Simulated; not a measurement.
# Ta-Au-Au-Ta stack of (111) layers: electron–phonon coupling and resistivity, part 2 of 4

The plan: relax Ta-Au-Au-Ta stack of (111) layers, check its phonons, and, if the lattice is stable, compute its Eliashberg function and ρ(T).

DFT LDA, scalar-relativistic, plane waves, PAW; PAW set soft_1.

So far. Step 5 (Tight relaxation): Little changed from the start: no atom moved by 0.005 Å and no cell edge by 0.1 %.

## Step 6: Phonons by linear response: q 2×2×1, k 6×6×1

Couplings are defined for a stable lattice alone, so phonons come first.

The input, input.yaml:

```yaml
crystal:
  lattice:
    - [2.817071638, 0.0, 0.0]
    - [-1.408535819, 2.4396556028, 0.0]
    - [0.0, 0.0, 37.9335366104]
  atoms:
    - { symbol: Ta, position: [0.0, 0.0, 0.1449549804] }
    - { symbol: Au, position: [0.3333333333, 0.6666666667, 0.2057671445] }
    - { symbol: Au, position: [0.6666666667, 0.3333333333, 0.2705071925] }
    - { symbol: Ta, position: [0.0, 0.0, 0.3313193566] }
  periodic: [true, true, false]
kpoints:
  mp_grid: { grid: [6, 6, 1] }
hamiltonian:
  xc: lda
  pseudopotentials: { kind: paw, paw: { folder: soft_1 }, xc_functional: pbe }
scf:
  occupations: { method: methfessel_paxton, width: 0.2 }
output:
  eigenvalues: true
phonons:
  method: dfpt
  qmesh: [2, 2, 1]
  temperatures: { t_max: 1000, t_step: 50 }
  qpath:
    path:
      - [0.0, 0.0, 0.0]
      - [0.5, 0.0, 0.0]
      - [0.33333333, 0.33333333, 0.0]
      - [0.0, 0.0, 0.0]
    npoints: 10
```

Started as:

```sh
dft run input.yaml --threads 4 --pin off --max-ram 12288MiB --backend cpu --events-out ev --progress --plain --runs-dir out
```

Numbers of over 12 decimals in the logs are rounded to 6 here.

The log of the run:

```text
Warning: crystal.symmetry: narrowed to the stabiliser of the run's FFT grids — unitary ops 12 → 6. A phonons.method: dfpt run fills in the rows of the dynamical matrix that it does not solve by its symmetry operations, which is exact only for operations that map its FFT grids onto themselves: filled in by any other, the frequencies could depend on the order in which like atoms are typed, or, by more than the grids' own error, on where the crystal sits among the grids' points. Excluded: 6 operations. The run can therefore solve more perturbations, solve them on more k-points, or both, and cost more. [rest of the remark cut]
[...]
Crystal: 4 atoms, lattice volume = 260.705 Å³
Basis set: ecut = 420 eV, 5155 PW (Γ), exchange–correlation on 40×40×512 points (8 copies of the dense FFT grid, shifted against one another)
Bands: 39, of which v1, the nominal top of the filled ones, is band 32 counted from 1 (31 counted from 0)
Symmetry: 12 space group operations
k-points: 7 of 36 (irreducible under 6 space group operations, time reversal used)
[...]
SCF iter   1: F=—  HF=-45102.528865 eV  |F-HF|=—  |Δ(HF+E_count)|=         —  Δρ=8.49e-2  dr2=1.04e2  ethr=3.10e-3  ⟨swp⟩=13.7  Hψ=1999  notcnv=0
[...]
SCF iter  14: F=-45096.638784 eV  HF=-45096.638784 eV  |F-HF|=5.38e-10  |Δ(HF+E_count)|=  8.15e-10  S|Δr|=    0.00e0  Δρ=2.34e-8  dr2=2.60e-12  ethr=1.00e-12  ⟨swp⟩=21.4  Hψ=2317  notcnv=0
SCF 1 converged in 14 iterations: F = -45096.638784 eV  dr2 = 2.60e-12
[...]
phonons: the bands overlap, so this run is a metal and interpolates without the dipole-dipole term. If the crystal is really an insulator or semiconductor, its LO-TO splitting is missing
NSCF: frozen V_eff on 7 k-points
[...]
DFPT response loops at q = (0, 0, 0) (fractional): preconditioner auto → none (partly filled bands, converged f_vac=0.692); β = 0.50; Broyden in place of MSR1
[...]
SCF converged after 14 iterations
Stability not checked: this state was not tested for a lower state beside it, because cold or Methfessel-Paxton smearing, or corrected tetrahedra, fill the levels in a way that the test cannot read (fill_not_monotonic; see scf.lower_state_search)
Free energy (F): -45096.638784 eV
[...]
Internal energy: -45096.663923 eV  (E = F + TS)
E sigma→0 (E₀):  -45096.645068 eV
Entropy (-TS):   0.025139 eV (6.285 meV/atom)
Fermi energy:    -5.620407 eV
Step filling:    the computed levels leave a gap of 0.1123 eV = 0.6 smearing widths at the electron count; against every level under it full and every level over it empty, smearing changes F+E_penalty+E_count by +8.495 meV and its σ→0 estimate by +2.210 meV
[...]
--- Band table (eV; the first three rows and the last of 7) ---
  k-point 0: bands = [... 28 lower, -8.7998, -8.6671, -7.0029, -5.8884, -5.5118, -4.7866, -4.7866, -4.7743, ... 3 higher]
  k-point 1: bands = [... 28 lower, -8.8082, -8.1916, -6.0447, -5.8660, -5.8308, -5.4958, -5.2658, -3.7196, ... 3 higher]
  k-point 2: bands = [... 28 lower, -8.4080, -8.0003, -6.4956, -5.9840, -5.0142, -4.0940, -3.6065, -2.2686, ... 3 higher]
  k-point 6: bands = [... 28 lower, -5.8492, -5.8492, -5.8069, -5.8069, -5.5067, -5.5067, -3.6418, -3.1326, ... 3 higher]
--- Phonons (Γ-DFPT): 8 representative perturbations + reference (Σ response iterations 46) ---
  ASR residual: 4.898e-4 → 0.000e0 eV/Å²; symmetrization residual: 9.713e-5 eV/Å²
  The last average, over the group as it would stand without the narrowing to the FFT grids, took up to 4.718e-5 eV/Å² of the zone centre's force constants
  ASR residual per site (eV/Å²): 3.94e-4 3.16e-4 3.72e-4 4.90e-4
  Γ frequencies (cm⁻¹): -16.36 -16.36 0.00 0.00 0.00 64.75 64.75 66.45 68.35 68.35 130.55 142.24
--- Phonons (arbitrary-q DFPT): 2 irreducible q on the 2×2×1 mesh ---
  q = [0.0000, 0.0000, 0.0000] (star 1, of the zone-centre solve; hermiticity 2.28e-5, symmetrization 4.85e-13, taken by the last average 5.53e-6): -16.36 -16.36 -0.00 -0.00 0.00 64.75 64.75 66.45 68.35 68.35 130.55 142.24
  q = [0.0000, -0.5000, 0.0000] (star 3, 12 solved perturbations on 13 of 36 k-point pairs; hermiticity 1.78e-5, symmetrization 5.12e-6, taken by the last average 7.24e-6): 63.48 82.11 82.57 87.36 100.06 120.54 131.14 133.80 134.31 150.78 170.56 171.48
  sum rule: each row above includes the acoustic sum rule's correction from the zone centre's row sums; it moved no ω² by more than (0.86 cm⁻¹)²
  mesh force constants: q→R imaginary residual 1.30e-17; ASR residual 4.898e-4 → 0.000e0 eV/Å²; symmetrization residual 8.882e-15 eV/Å²
  interpolated dispersion: 31 rows × 12 modes
  density of states and harmonic sums: on the 26×26×1 q-mesh, interpolated from the force constants of a 2×2×1 supercell (no non-analytic term)
  largest difference from the sums on the solved wave vectors: F 2.72e-1 eV, S 3.78e-4 and C_V 1.06e-4 eV/K
  zero-point energy: 0.079765 eV/cell   skipped modes (ω ≤ 0): 7, of them read as no rigid motion or as one in doubt: 4 (2.071e-2 modes/cell left out, lowest -16.36 cm⁻¹)   left out of the sums: 2.10e-3 of the cell's modes: C_V's classical limit lies that fraction below 3 k_B per atom; for a crystal, a wire or a layer, F and S can be off by more, and a phonons.interpolated_qmesh denser along its periods is the remedy for the sampling
```

Run time: 2 min. Hardware: 4 threads of Arm Neoverse V1, shared host; peak memory 0.97 GiB.

This step gave:

```
share of imaginary modes in the plain interpolation between solved wavevectors : 0.0015
highest frequency, solved or plainly interpolated                              : 171.5 cm⁻¹
```

Solved on the 2×2×1 mesh alone; all other wavevectors are interpolated. Phonon branches along the path, in cm⁻¹:

```
  point  branch 1  branch 2  branch 3  branch 4  branch 9  branch 10  branch 11  branch 12
      Γ       -16       -16         0         0        68         68        130        142
halfway        42        60        64        70       116        130        131        138
      M        64        82        83        87       134        151        171        172
halfway        69        80        96       104       141        151        164        165
      K        78        78        94       111       145        151        152        152
halfway        48        72        76        78       119        136        136        138
      Γ       -16       -16         0         0        68         68        130        142
```

Among the solved wavevectors the lowest mode, translations apart, is -16.4 cm⁻¹, imaginary.

## Step 7: Phonons: q 3×3×1, k 9×9×1

An imaginary mode on so few k-points may come from the sampling, so the phonons are repeated with another q and k mesh.

Edit input.yaml of step 6 so:

```diff
@@ -12,3 +12,3 @@
 kpoints:
-  mp_grid: { grid: [6, 6, 1] }
+  mp_grid: { grid: [9, 9, 1] }
 hamiltonian:
@@ -22,3 +22,3 @@
   method: dfpt
-  qmesh: [2, 2, 1]
+  qmesh: [3, 3, 1]
   temperatures: { t_max: 1000, t_step: 50 }
```

The log of the run:

```text
[...]
Crystal: 4 atoms, lattice volume = 260.705 Å³
Basis set: ecut = 420 eV, 5155 PW (Γ), exchange–correlation on 40×40×512 points (8 copies of the dense FFT grid, shifted against one another)
Bands: 39, of which v1, the nominal top of the filled ones, is band 32 counted from 1 (31 counted from 0)
Symmetry: 12 space group operations
k-points: 12 of 81 (irreducible under 6 space group operations, time reversal used)
[...]
SCF iter   1: F=—  HF=-45102.481690 eV  |F-HF|=—  |Δ(HF+E_count)|=         —  Δρ=8.57e-2  dr2=1.06e2  ethr=3.10e-3  ⟨swp⟩=13.9  Hψ=3429  notcnv=0
[...]
SCF iter  15: F=-45096.771281 eV  HF=-45096.771281 eV  |F-HF|=2.26e-10  |Δ(HF+E_count)|=  3.27e-10  S|Δr|=    0.00e0  Δρ=1.86e-8  dr2=1.00e-12  ethr=1.00e-12  ⟨swp⟩=22.4  Hψ=4054  notcnv=0
SCF 1 converged in 15 iterations: F = -45096.771281 eV  dr2 = 1.00e-12
[...]
SCF converged after 15 iterations
[...]
Free energy (F): -45096.771281 eV
[...]
Internal energy: -45096.772952 eV  (E = F + TS)
E sigma→0 (E₀):  -45096.771698 eV
Entropy (-TS):   0.001671 eV (0.418 meV/atom)
Fermi energy:    -5.676838 eV
[...]
--- Band table (eV; the first three rows and the last of 12) ---
  k-point 0: bands = [... 28 lower, -9.1635, -8.8514, -7.2087, -5.9820, -5.6279, -4.8322, -4.8322, -4.8210, ... 3 higher]
  k-point 1: bands = [... 28 lower, -9.1656, -8.5681, -6.5563, -5.9418, -5.7639, -5.2866, -5.2405, -4.3523, ... 3 higher]
  k-point 2: bands = [... 28 lower, -8.8590, -8.1793, -6.2156, -6.1605, -6.1324, -5.4066, -4.9844, -2.9672, ... 3 higher]
  k-point 11: bands = [... 28 lower, -5.8963, -5.8963, -5.8748, -5.8748, -5.6779, -5.6779, -3.8779, -3.3247, ... 3 higher]
[...]
ASR residual: 4.733e-4 → 0.000e0 eV/Å²; symmetrization residual: 5.801e-5 eV/Å²
[...]
ASR residual per site (eV/Å²): 4.17e-4 4.28e-4 4.73e-4 4.11e-4
[...]
--- Phonons (arbitrary-q DFPT): 3 irreducible q on the 3×3×1 mesh ---
[...]
q = [0.3333, 0.3333, 0.0000] (star 2, 8 solved perturbations in 256 linear systems a pass and spin channel, the states on 45 of 81 k-point pairs; hermiticity 1.08e-5, symmetrization 4.82e-6, taken by the last average 1.81e-6): 91.09 91.09 96.24 112.24 137.73 137.73 143.45 143.45 144.34 152.54 168.06 168.06
[...]
interpolated dispersion: 31 rows × 12 modes
[...]
zero-point energy: 0.078441 eV/cell   skipped modes (ω ≤ 0): 3   left out of the sums: 3.43e-4 of the cell's modes: C_V's classical limit lies that fraction below 3 k_B per atom; for a crystal, a wire or a layer, F and S can be off by more, and a phonons.interpolated_qmesh denser along its periods is the remedy for the sampling
```

It took 6.7 min on 4 threads; peak memory 1.4 GiB.

Numbers from this step:

```
zero-point energy                                                              : 0.07844 eV/cell
share of imaginary modes in the plain interpolation between solved wavevectors : 0
highest frequency, solved or plainly interpolated                              : 169.3 cm⁻¹
```

Solved on the 3×3×1 mesh alone; all other wavevectors are interpolated. The phonon branches at the labelled points (cm⁻¹):

```
  point  branch 1  branch 2  branch 3  branch 4  branch 9  branch 10  branch 11  branch 12
      Γ         0         0         0        21        73         73        134        151
halfway        41        47        50        64       116        127        140        144
      M        66        77        82        86       152        162        169        169
halfway        78        85       101       102       158        161        164        165
      K        91        91        96       112       144        152        168        168
halfway        55        67        69        69       122        133        144        144
      Γ         0         0         0        21        73         73        134        151
```

Among the solved wavevectors the lowest mode, translations apart, is 21.1 cm⁻¹, so these are real on this k mesh.

(Part 2 of 4 ends here.)

[Logs are printed without paths, hosts, clocks, repeated set-up lines and the standing remarks that a program may print on its own settings, such as how far it seeks lower states.]

[Hosts, paths, dates, database ids (printed as entryN), source tags and the programs' standing remarks are cut or masked in the printed files.]
